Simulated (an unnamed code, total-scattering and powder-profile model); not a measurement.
## Local structure from G(r)

The sample is crystalline ZnAs2Pb2. G(r) = 4πr[ρ(r) − ρ₀] is calculated in real space: each pair gives a Gaussian of variance (Ui + Uj)(1 − δ₂/r² + Qbroad²r²) and weight bi bj/⟨b⟩², damped by exp(−(Qdamp r)²/2) and cut at Qmax. Settings: X-ray weights (bi = Z), Uiso Pb 0.0049, As 0.0089, Zn 0.0072 Å², Qmax 22 Å⁻¹, Qdamp 0.06 Å⁻¹, Qbroad 0 Å⁻¹, δ₂ 0 Å², r up to 12.0 Å.

| r (Å) | G (Å⁻²) |
| --- | --- |
| 0.90 | -0.39 |
| 1.10 | -0.54 |
| 1.20 | -0.53 |
| 1.40 | -0.67 |
| 1.50 | -0.66 |
| 1.70 | -0.79 |
| 1.80 | -0.80 |
| 2.00 | -0.92 |
| 2.20 | -0.98 |
| 2.30 | -0.76 |
| 2.50 | -0.68 |
| 2.60 | -0.87 |
| 2.80 | -0.75 |
| 3.00 | 1.23 |
| 3.10 | 0.57 |
| 3.30 | -0.85 |
| 3.40 | 1.12 |
| 3.60 | 3.01 |
| 3.70 | 0.28 |
| 3.90 | -1.62 |
| 4.10 | 0.64 |
| 4.20 | 3.99 |
| 4.40 | 0.38 |
| 4.50 | -1.73 |
| 4.70 | -1.99 |
| 4.80 | -1.71 |
| 5.00 | -0.96 |
| 5.20 | 0.03 |
| 5.30 | -0.23 |
| 5.50 | 4.32 |
| 5.60 | 2.30 |
| 5.80 | -2.19 |
| 6.00 | -1.87 |
| 6.10 | -1.81 |
| 6.30 | -2.07 |
| 6.40 | -0.87 |
| 6.60 | 3.84 |
| 6.70 | 3.70 |
| 6.90 | 1.30 |
| 7.10 | -0.31 |
| 7.20 | -0.59 |
| 7.40 | 0.75 |
| 7.50 | -1.42 |
| 7.70 | -1.30 |
| 7.90 | -1.57 |
| 8.00 | -1.76 |
| 8.20 | -1.05 |
| 8.30 | -1.62 |
| 8.50 | 1.23 |
| 8.60 | 0.25 |
| 8.80 | 0.59 |
| 9.00 | 3.23 |
| 9.10 | 2.76 |
| 9.30 | 0.47 |
| 9.40 | -0.73 |
| 9.60 | 2.35 |
| 9.70 | 0.65 |
| 9.90 | -0.38 |
| 10.10 | -1.76 |
| 10.20 | -2.73 |
| 10.40 | -3.82 |
| 10.50 | -3.17 |
| 10.70 | 0.34 |
| 10.90 | -0.09 |
| 11.00 | -0.64 |
| 11.20 | 3.04 |
| 11.30 | 4.47 |
| 11.50 | 0.06 |
| 11.60 | -1.19 |
| 11.80 | -0.96 |

Q: Which pairs make the first peaks, at what distances and how many?

| maximum (Å) | G (Å⁻²) | heaviest pairs near it |
| --- | --- | --- |
| 2.41 | -0.6 | As–Zn 2.452 Å, 1.5 per As on average |
| 3.00 | 1.2 | Pb–As 3.009 Å, 3 per Pb on average |
| 3.54 | 3.7 | Pb–As 3.550 Å, 3 per Pb on average; Pb–Zn 3.550 Å, 3 per Pb on average; Pb–Pb 3.489 Å, 1 per Pb on average |
| 4.25 | 4.6 | Pb–Pb 4.247 Å, 6 per Pb on average; As–As 4.247 Å, 6 per As on average |

Weights bi bj/⟨b⟩² an atom pair: Pb–Pb 2.49, Pb–As 1.00, Pb–Zn 0.91, As–As 0.40, As–Zn 0.37, Zn–Zn 0.33.

Some elements scatter nearly alike (As and Zn), so their split among the neighbours comes from the model, not from G(r).

Below the shortest distance G follows −4πρ₀r with ρ₀ = 0.0371 Å⁻³, a slope of -0.466 Å⁻³. The cut at Qmax adds ripples of period 2π/Qmax = 0.29 Å.

The structure:

Space group P-6m2 (no. 187), a = 4.2465 Å, c = 8.6246 Å.

```csv
site,atom,x,y,z
2g,Pb,0,0,0.2978
1c,As,1/3,2/3,0
1f,As,2/3,1/3,1/2
1e,Zn,2/3,1/3,0
```

A made-up structure: cell and coordinates come from a PBE relaxation of a made-up starting structure.

The run (unnamed code, cell relaxation, PBE, ZnAs2Pb2, 5 atoms, k-mesh 8×8×4, cutoff 420 eV) took 38 s on 4 threads of Arm Neoverse V1, shared host.

[Logs are printed without paths, hosts, clocks, repeated set-up lines and the standing remarks that a program may print on its own settings, such as how far it seeks lower states.]

[A formula made up here can match a known compound.]
